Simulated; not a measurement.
**1T-HgI2 monolayer in a perpendicular field**

Aim: how the 1T-HgI2 monolayer screens a field along its normal, and what the field does to its bands. A positive field points along +c.

Calculated with an electronic-structure code; plane-wave DFT, PBEsol-D3(BJ), built-in PAW, in the first sound run; inputs show where later runs differ.

## (1) The starting structure

The cell holds 3 atoms: 2 I and 1 Hg. Cell: a = 3.708 Å, b = 3.708 Å, c = 37.371 Å, α = 90.0°, β = 90.0°, γ = 120.0°. Vacuum lies along c.

## (2) Relaxing the slab

The starting cell is a guess, so the in-plane lattice and the atoms are relaxed first, with the slab cut off from its images along the normal.

File input.yaml:

```yaml
crystal:
  lattice:
    - [3.707964, 0.0, 0.0]
    - [-1.853982, 3.2111910203, 0.0]
    - [0.0, 0.0, 37.3710547087]
  atoms:
    - { symbol: I, position: [0.6666666667, 0.3333333333, 0.4575733849] }
    - { symbol: Hg, position: [0.0, 0.0, 0.5] }
    - { symbol: I, position: [0.3333333333, 0.6666666667, 0.5424266151] }
  periodic: [true, true, false]
kpoints:
  mp_grid: { grid: [12, 12, 1] }
hamiltonian:
  xc: pbesol
  dispersion: d3bj
scf:
  occupations: { method: fermi_dirac, width: 0.05 }
  convergence: { dr2_threshold: 1.0e-09 }
relax:
  f_tol: 0.004
  max_steps: 90
  cell: {}
output:
  write_potential: true
  write_density: true
  volumetric_format: npy
```

On the command line:

```sh
$ dft run input.yaml --threads 4 --pin off --max-ram 6144MiB --backend cpu --events-out ev --progress --plain --runs-dir out
```

Numbers of over 12 decimals in the logs are rounded to 6 here.

What it wrote:

```text
Warning: relax.cell: scf.convergence.dr2_threshold = 1e-9 eV is looser than the 1.72933904621e-10 eV advised for a relaxation that steers and ends on the stress (1e-10 eV for each atom of the cell: 3, times the square of relax.cell.stress_2d_tol = 0.05 N/m over 13.2 Å (the atoms' height at the walk's start and 5 Å past either face), 3.796e-2 GPa, over a crystal's default 0.05). What an SCF threshold leaves in a stress goes as its square root, and in the free energy as the threshold itself, and one threshold admits the most on a small cell: [figures from the program's tests cut] Set scf.convergence.dr2_threshold to 1.72933904621e-10 eV or tighter. [rest of the remark cut]
Engine: dft, aarch64-unknown-linux-gnu
Pseudopotentials: kind: paw
Pseudopotential: I, paw, valence charge 17, recommended cutoff 420 eV (normal), I.paw
Pseudopotential: Hg, paw, valence charge 20, recommended cutoff 420 eV (normal), Hg.paw
Functional definition: PBEsol
  exchange = pbesol_x
  correlation = pbesol_c
Crystal: 3 atoms, lattice volume = 444.976 Å³
Basis set: ecut = 420 eV, 8741 PW (Γ), exchange–correlation on 50×50×500 points (8 copies of the dense FFT grid, shifted against one another)
Bands: 33, of which v1, the nominal top of the filled ones, is band 27 counted from 1 (26 counted from 0)
Symmetry: 12 space group operations
Space group: P-3m1 (ITA 164), of the structure as read, at distance tolerance 7.6e-5 Å
k-points: 19 of 144
Non-local potential: I, projectors of the file, l = 0: 2, l = 1: 2, l = 2: 2, l = 3: 2
Non-local potential: Hg, projectors of the file, l = 0: 3, l = 1: 2, l = 2: 2, l = 3: 1
PAW form: soft (Blöchl's): semilocal exchange-correlation on the pseudo side does not see the compensation charge
PAW frozen core: I, regenerated for the run's functional, and the local potential with it (the file was generated under x = pbe(κ = 0.804, μ = 0.219515), c = pbe(β = 0.066725))
PAW frozen core: Hg, regenerated for the run's functional, and the local potential with it (the file was generated under x = pbe(κ = 0.804, μ = 0.219515), c = pbe(β = 0.066725))
PAW one-centre angular grid: I, 590 points (default); XC on 64 Gauss nodes
PAW one-centre angular grid: Hg, 590 points (default); XC on 64 Gauss nodes
Initial density: superposition of atomic densities (neutral atoms: chi_scale 0, normalization atom), corrected by the library's trained network
Initial wavefunctions: pseudopotential atomic-orbital guess
Functional: x = pbesol(κ = 0.804, μ = 0.123457), c = pbesol(β = 0.046)
SCF iter   1: F=—  HF=-28531.930556 eV  |F-HF|=—  |Δ(HF+E_count)|=         —  Δρ=1.54e-3  dr2=1.44e-2  ethr=1.77e-3  ⟨swp⟩=21.9  Hψ=5484  notcnv=0  defer=9
preconditioner: auto → Resta (q_TF=auto, 1.920 Å⁻¹)  ε∞=1.6  [insulator: Δε(μ)=0.928 eV  Ē_g=11.799 eV  σ=0.050 eV  W_gap=1.00  n_scr=22 (ndim 8)  ℏωp=9.0 eV  f_vac=0.805  D(μ)=0.00/eV (n_scr^D=0)  ε∞_Penn≈1.6  vacuum switching on, ρ_ref=1.0e-2 e/Å³]
SCF iter   2: F=—  HF=-28531.931483 eV  |F-HF|=—  |Δ(HF+E_count)|=   9.28e-4  Δρ=6.82e-4  dr2=1.44e-3  ethr=2.67e-5  ⟨swp⟩=3.8  Hψ=1730  notcnv=0  defer=26
SCF iter   3: F=—  HF=-28531.931768 eV  |F-HF|=—  |Δ(HF+E_count)|=   2.85e-4  Δρ=2.64e-4  dr2=3.71e-4  ethr=2.67e-6  ⟨swp⟩=3.7  Hψ=1411  notcnv=0  defer=26
SCF iter   4: F=—  HF=-28531.931860 eV  |F-HF|=—  |Δ(HF+E_count)|=   9.18e-5  Δρ=8.93e-5  dr2=3.41e-5  ethr=6.87e-7  ⟨swp⟩=3.9  Hψ=1380  notcnv=0  defer=26
SCF iter   5: F=—  HF=-28531.931888 eV  |F-HF|=—  |Δ(HF+E_count)|=   2.78e-5  Δρ=2.91e-5  dr2=3.45e-6  ethr=6.31e-8  ⟨swp⟩=4.1  Hψ=1502  notcnv=0  defer=26
SCF iter   6: F=—  HF=-28531.931855 eV  |F-HF|=—  |Δ(HF+E_count)|=   3.26e-5  Δρ=5.74e-6  dr2=1.02e-7  ethr=6.38e-9  ⟨swp⟩=3.1  Hψ=1222  notcnv=0  defer=27
SCF iter   7: F=—  HF=-28531.931856 eV  |F-HF|=—  |Δ(HF+E_count)|=   3.10e-7  Δρ=2.55e-6  dr2=2.31e-8  ethr=1.89e-10  ⟨swp⟩=3.7  Hψ=1476  notcnv=0  defer=27
SCF iter   8: F=-28531.931856 eV  HF=-28531.931856 eV  |F-HF|=3.97e-9  |Δ(HF+E_count)|=   7.84e-9  Δρ=4.26e-7  dr2=5.47e-10  ethr=1.85e-12  ⟨swp⟩=11.5  Hψ=5392  notcnv=0
SCF 1 converged in 8 iterations: F = -28531.931856 eV  dr2 = 5.47e-10
  greatest PAW one-centre occupation: 1.000 electrons in one spin orbital (limit 2), on the Hg atom at site 1 (counted from 0), in its partial waves of l = 0
relax step   1: F+E_penalty+E_count = -28531.93185568 eV  Δ(F+E_penalty+E_count) = +0.000e0 eV  max|allowed force component| = 4.036e0 eV/Å  Δτ_max = 0.0000 Å  P = +19.069 N/m  Ω = 444.976 Å³  fix = [c, alpha, beta]  reactions: c +0.000 N/m  (8 SCF iters, accepted)
Crystal: 3 atoms, lattice volume = 455.566 Å³
Basis set: ecut = 420 eV, 8969 PW (Γ), exchange–correlation on 50×50×500 points (8 copies of the dense FFT grid, shifted against one another)
Initial density: handed on by an earlier stage of this run
Initial wavefunctions: those handed on with the density
iter 1 solved again at ethr=4.40e-5 eV; its pass at ethr=3.10e-3 eV (dr2=2.38e-2 eV) is discarded
SCF iter   1: F=—  HF=-28533.201708 eV  |F-HF|=—  |Δ(HF+E_count)|=         —  Δρ=3.13e-3  dr2=2.45e-2  ethr=4.40e-5  ⟨swp⟩=4.1  Hψ=5115  notcnv=0
preconditioner: auto → Resta (q_TF=auto, 1.912 Å⁻¹)  ε∞=1.6  [insulator: Δε(μ)=0.703 eV  Ē_g=11.235 eV  σ=0.050 eV  W_gap=1.00  n_scr=22 (ndim 8)  ℏωp=8.9 eV  f_vac=0.795  D(μ)=0.00/eV (n_scr^D=0)  ε∞_Penn≈1.6  vacuum switching on, ρ_ref=9.2e-3 e/Å³]
SCF iter   2: F=—  HF=-28533.195885 eV  |F-HF|=—  |Δ(HF+E_count)|=   5.82e-3  Δρ=1.48e-3  dr2=4.33e-3  ethr=4.40e-5  ⟨swp⟩=3.2  Hψ=1127  notcnv=0  defer=1
SCF iter   3: F=—  HF=-28533.195643 eV  |F-HF|=—  |Δ(HF+E_count)|=   2.42e-4  Δρ=4.93e-4  dr2=1.85e-3  ethr=8.01e-6  ⟨swp⟩=3.0  Hψ=1105  notcnv=0  defer=2
SCF iter   4: F=—  HF=-28533.195332 eV  |F-HF|=—  |Δ(HF+E_count)|=   3.11e-4  Δρ=1.52e-4  dr2=8.60e-5  ethr=3.42e-6  ⟨swp⟩=3.3  Hψ=1164  notcnv=0  defer=2
SCF iter   5: F=—  HF=-28533.195336 eV  |F-HF|=—  |Δ(HF+E_count)|=   4.75e-6  Δρ=4.68e-5  dr2=6.68e-6  ethr=1.59e-7  ⟨swp⟩=3.8  Hψ=1299  notcnv=0  defer=2
SCF iter   6: F=—  HF=-28533.195351 eV  |F-HF|=—  |Δ(HF+E_count)|=   1.45e-5  Δρ=6.91e-6  dr2=1.28e-7  ethr=1.24e-8  ⟨swp⟩=3.1  Hψ=1072  notcnv=0  defer=2
SCF iter   7: F=—  HF=-28533.195312 eV  |F-HF|=—  |Δ(HF+E_count)|=   3.92e-5  Δρ=1.48e-6  dr2=9.54e-9  ethr=2.37e-10  ⟨swp⟩=4.0  Hψ=1539  notcnv=0  defer=3
SCF iter   8: F=-28533.195312 eV  HF=-28533.195312 eV  |F-HF|=3.35e-9  |Δ(HF+E_count)|=   2.08e-8  Δρ=3.68e-7  dr2=6.16e-10  ethr=1.85e-12  ⟨swp⟩=12.6  Hψ=4728  notcnv=0
SCF 2 converged in 8 iterations: F = -28533.195312 eV  dr2 = 6.16e-10
[...]
relax step   7: F+E_penalty+E_count = -28533.90946221 eV  Δ(F+E_penalty+E_count) = -1.175e-2 eV  max|allowed force component| = 2.824e-3 eV/Å  Δτ_max = 0.0000 Å  P = +0.254 N/m  Ω = 559.901 Å³  fix = [c, alpha, beta]  reactions: c +0.000 N/m  stress off target by 2.54e-1 N/m on what of the cell is left free  SCF on the basis re-selected at this cell (its energy is not comparable with the rows above)  (7 SCF iters)
relax step   8: F+E_penalty+E_count = -28533.91068486 eV  Δ(F+E_penalty+E_count) = -1.223e-3 eV  max|allowed force component| = 1.522e-3 eV/Å  Δτ_max = 0.0079 Å  P = +0.086 N/m  Ω = 564.792 Å³  energy of the carried Pulay correction = -1.528e-4 eV  fix = [c, alpha, beta]  reactions: c +0.000 N/m  (6 SCF iters, accepted)
relax step   9: F+E_penalty+E_count = -28533.91079359 eV  Δ(F+E_penalty+E_count) = -1.087e-4 eV  max|allowed force component| = 9.651e-3 eV/Å  Δτ_max = 0.0069 Å  P = +0.025 N/m  Ω = 567.472 Å³  energy of the carried Pulay correction = -2.365e-4 eV  fix = [c, alpha, beta]  reactions: c +0.000 N/m  (6 SCF iters, accepted)
relax step  10: F+E_penalty+E_count = -28533.91080777 eV  Δ(F+E_penalty+E_count) = -1.418e-5 eV  max|allowed force component| = 6.816e-5 eV/Å  Δτ_max = 0.0016 Å  P = +0.001 N/m  Ω = 567.604 Å³  energy of the carried Pulay correction = -2.406e-4 eV  fix = [c, alpha, beta]  reactions: c +0.000 N/m  (4 SCF iters, accepted)
iter 1 solved again at ethr=1.00e-6 eV; its pass at ethr=3.10e-3 eV (dr2=5.42e-4 eV) is discarded
SCF iter   1: F=—  HF=-28533.901178 eV  |F-HF|=—  |Δ(HF+E_count)|=         —  Δρ=1.54e-4  dr2=3.59e-6  ethr=1.00e-6  ⟨swp⟩=5.5  Hψ=7048  notcnv=0
preconditioner: auto → Resta (q_TF=auto, 1.843 Å⁻¹)  ε∞=1.6  [insulator: Δε(μ)=1.291 eV  Ē_g=10.500 eV  σ=0.050 eV  W_gap=1.00  n_scr=62 (ndim 8)  ℏωp=7.9 eV  f_vac=0.801  D(μ)=0.00/eV (n_scr^D=0)  ε∞_Penn≈1.6  vacuum switching on, ρ_ref=8.0e-3 e/Å³]
SCF iter   2: F=—  HF=-28533.907111 eV  |F-HF|=—  |Δ(HF+E_count)|=   5.93e-3  Δρ=7.71e-5  dr2=8.28e-7  ethr=6.65e-9  ⟨swp⟩=3.8  Hψ=1438  notcnv=0
SCF iter   3: F=—  HF=-28533.910592 eV  |F-HF|=—  |Δ(HF+E_count)|=   3.48e-3  Δρ=1.68e-5  dr2=2.19e-7  ethr=1.53e-9  ⟨swp⟩=4.2  Hψ=1357  notcnv=0
SCF iter   4: F=—  HF=-28533.910979 eV  |F-HF|=—  |Δ(HF+E_count)|=   3.86e-4  Δρ=4.53e-6  dr2=5.43e-8  ethr=4.06e-10  ⟨swp⟩=4.1  Hψ=1466  notcnv=0
SCF iter   5: F=—  HF=-28533.911025 eV  |F-HF|=—  |Δ(HF+E_count)|=   4.62e-5  Δρ=1.74e-6  dr2=4.17e-9  ethr=1.01e-10  ⟨swp⟩=3.3  Hψ=1222  notcnv=0  defer=3
iter 6 met the thresholds in force, and the SCF goes on: an eigenvalue changes by 48.14 meV, over its tolerance of 1.15 meV (output.eigenvalues, Limitations)
SCF iter   6: F=-28533.911042 eV  HF=-28533.911039 eV  |F-HF|=3.29e-6  |Δ(HF+E_count)|=   1.43e-5  Δρ=5.51e-7  dr2=4.44e-10  ethr=1.85e-12  ⟨swp⟩=29.7  Hψ=5669  notcnv=0
iter 7 met the thresholds in force, and the SCF goes on: an eigenvalue changes by 18.20 meV, over its tolerance of 1.02 meV (output.eigenvalues, Limitations)
SCF iter   7: F=-28533.911042 eV  HF=-28533.911042 eV  |F-HF|=3.02e-7  |Δ(HF+E_count)|=   2.99e-6  Δρ=1.04e-7  dr2=2.21e-11  ethr=1.00e-12  ⟨swp⟩=13.8  Hψ=4098  notcnv=0
Mixer restart at iter 7: flushing history
SCF iter   8: F=-28533.911042 eV  HF=-28533.911042 eV  |F-HF|=4.37e-11  |Δ(HF+E_count)|=   3.02e-7  Δρ=3.74e-8  dr2=5.30e-11  ethr=1.00e-12  ⟨swp⟩=11.6  Hψ=3563  notcnv=0
the search or the solves at the SCF's close seem to have found levels that the self-consistency loop had missed (the run counts 2). By its estimate they hold under 1e-12 electrons; where the run keeps them, the occupations were computed again with them
SCF 11 converged in 8 iterations: F = -28533.911042 eV  dr2 = 5.30e-11
relax step  11: F+E_penalty+E_count = -28533.91104238 eV  Δ(F+E_penalty+E_count) = -2.346e-4 eV  max|allowed force component| = 3.269e-5 eV/Å  Δτ_max = 0.0000 Å  P = -0.001 N/m  Ω = 567.604 Å³  fix = [c, alpha, beta]  reactions: c -0.000 N/m  stress off target by 6.97e-4 N/m on what of the cell is left free  SCF on the basis re-selected at this cell (its energy is not comparable with the rows above)  (8 SCF iters)
basis re-selected at this cell: Δ(F+E_penalty+E_count) = -2.346e-4 eV, ΔP = -0.002 N/m vs the last step (what re-selecting the basis moved, of the pressure what is left beyond the Pulay correction that the steps carried, after the strain that the cell walked since its last selection, with what the two solves' SCF thresholds leave and, on support functions, any second-order correction that the steps lacked; it is no m [...]
WARN: The output density's exchange-correlation potential varies sharply where the density is thin. Do not read a vacuum level from v_tot or v_xc, or from such a field of the output density. On a cell that repeats whose density bears no net charge and no dipole along the vacuum's axis use v_es (v_loc + v_h of the components); under efield.dipole_correction with no amplitude use v_es + v_field, which holds any externa [...]
SCF converged after 8 iterations
an eigenvalue changed by more than its tolerance at an iteration that met the thresholds in force, so the SCF went on 2 times, its first undamped step at iteration 7: the last check found none over its tolerance
Free energy (F): -28533.911042 eV
Harris-Foulkes:  -28533.911042 eV  (|F-HF|=4.37e-11)
Internal energy: -28533.911042 eV  (E = F + TS)
E sigma→0 (E₀):  -28533.911042 eV
Entropy (-TS):   -0.000000 eV (-0.000 meV/atom)
Fermi energy:    -5.250845 eV
--- Per-component energies (eV) ---
  E_band       = -1936.706196
  E_kinetic    = 981.187304
  E_local      = -139673.396927  (includes V_loc(G=0)·N_el)
  E_nonlocal   = -100.468869
  E_hartree    = 69323.808024
  E_xc         = -471.827414
  E_vxc        = -516.574537  (∫ρ·V_xc dr)
  E_paw        = -19272.801641  (= ΣΔE_a)
  E_vpaw       = -1275.071591  (= ΣTr[D̂ρ^β])
  E_aug_tail   = 0.000952  (compensation charges beyond the density's cutoff)
  E_ewald      = 60679.092832
  E_disp       = -0.658239  (pairwise vdW)
  E_core_change = 1.152935  (= ΣΔE_core)
  E_smearing   = -0.000000  (= −TS)
  E_closure    = -0.000000  (closes the sum)
  Σ components = -28533.911042   (vs F -28533.911042, Δ=0.00e0)
--- Forces (eV/Å), atoms counted from 1 ---
  atom   1  I     -0.00000000     0.00000000    -0.00003269
  atom   2  Hg    -0.00000000     0.00000000     0.00000000
  atom   3  I     -0.00000000    -0.00000000     0.00003269
  max |Σ_I F_I| component: 9.25e-18 eV/Å
--- 2D stress c σ (N/m, compression-positive) ---
       -0.000697       0.000000       0.000000
        0.000000      -0.000697       0.000000
        0.000000       0.000000      -0.000000
  P = ½ c Tr σ = -0.0007 N/m
--- Band table (eV; the first three rows and the last of 19) ---
  k-point 0: bands = [... 23 lower, -6.5466, -6.5466, -5.9099, -5.9099, -4.0008, -1.7351, -0.3591, -0.2873, ... 2 higher]
  k-point 1: bands = [... 23 lower, -6.8413, -6.6188, -6.1795, -5.9401, -3.8046, -1.4160, -0.4507, -0.2985, ... 2 higher]
  k-point 2: bands = [... 23 lower, -7.1723, -6.8186, -6.7106, -6.0066, -3.5923, -1.0807, -0.3984, -0.1278, ... 2 higher]
  k-point 18: bands = [... 23 lower, -8.5360, -8.4373, -6.6871, -6.6871, -4.0238, -0.2127, -0.2127, 1.3913, ... 2 higher]
  the weakly bound empty levels are not read free of the cell's end (no_gap_told)
--- Relaxed structure (9 steps of the walk, 9 accepted, 2 SCFs on fresh bases) ---
  F+E_penalty+E_count = -28533.91104238 eV   max|allowed force component| = 3.269e-5 eV/Å   (the final SCF, on the basis selected at the relaxed cell)
  cell:  # Å, volume = 567.6045 Å³
    - [4.187838, 0, 0]
    - [-2.093919, 3.626774, 0]
    - [0, 0, 37.3710547087]
  atoms:
    - { symbol: I, position: [0.666667, 0.333333, 0.453349] }
    - { symbol: Hg, position: [0, 0, 0.500000] }
    - { symbol: I, position: [0.333333, 0.666667, 0.546651] }
```

It took 56 s on 4 threads of Arm Neoverse V2, shared host; peak memory 1 GiB.

Relaxation path:

```
step  energy less that of the first step (eV)  largest force component (eV/Å)  volume (Å³)
   1                                   0.0000                          4.0361       444.98
   2                                  -1.2635                          1.4254       455.57
   3                                  -1.7929                          0.5149       500.42
   4                                  -1.9522                          0.1243       542.00
   5                                  -1.9658                          0.0176       558.15
   6                                  -1.9659                          0.0035       559.90
  7*                                  -1.9776                          0.0028       559.90
   8                                  -1.9788                          0.0015       564.79
   9                                  -1.9789                          0.0097       567.47
  10                                  -1.9790                          0.0001       567.60
 11*                                  -1.9792                          0.0000       567.60
```

Relaxation steps marked * repeat the geometry before them on a plane-wave basis chosen anew for their cell, so energy and pressure can jump there.

The run keeps the 12 symmetry operations that it works with, so distortions that break them were not tested.

```
cell as run  before  after   change
      a (Å)   3.708  4.188  +12.9 %
      b (Å)   3.708  4.188  +12.9 %
```

The atoms that moved most (Å, along periodic axes as changes of fractional coordinates times the final cell, across vacuum about the mean position):

```
atom     dx     dy      dz  length
  I3  0.000  0.000   0.158   0.158
  I1  0.000  0.000  -0.158   0.158
```

Final coordinates:

```xyz
3
Lattice="4.1878 0.0000 0.0000 -2.0939 3.6268 0.0000 0.0000 0.0000 37.3711" Properties=species:S:1:pos:R:3
I     2.0939    1.2089   16.9421
Hg    0.0000    0.0000   18.6855
I     0.0000    2.4178   20.4289
```

The lattice constant a goes from 3.708 to 4.188 Å.

(Part 1 of 3 ends here.)

[Logs are printed without paths, hosts, clocks, repeated set-up lines and the standing remarks that a program may print on its own settings, such as how far it seeks lower states.]

[Hosts, paths, dates, database ids (printed as entryN), source tags and the programs' standing remarks are cut or masked in the printed files.]

[Maps of the electrostatic potential energy from the program leave out the sawtooth potential of an applied field or a dipole correction, so their vacuum need not be flat; planar profiles and work functions include it.]
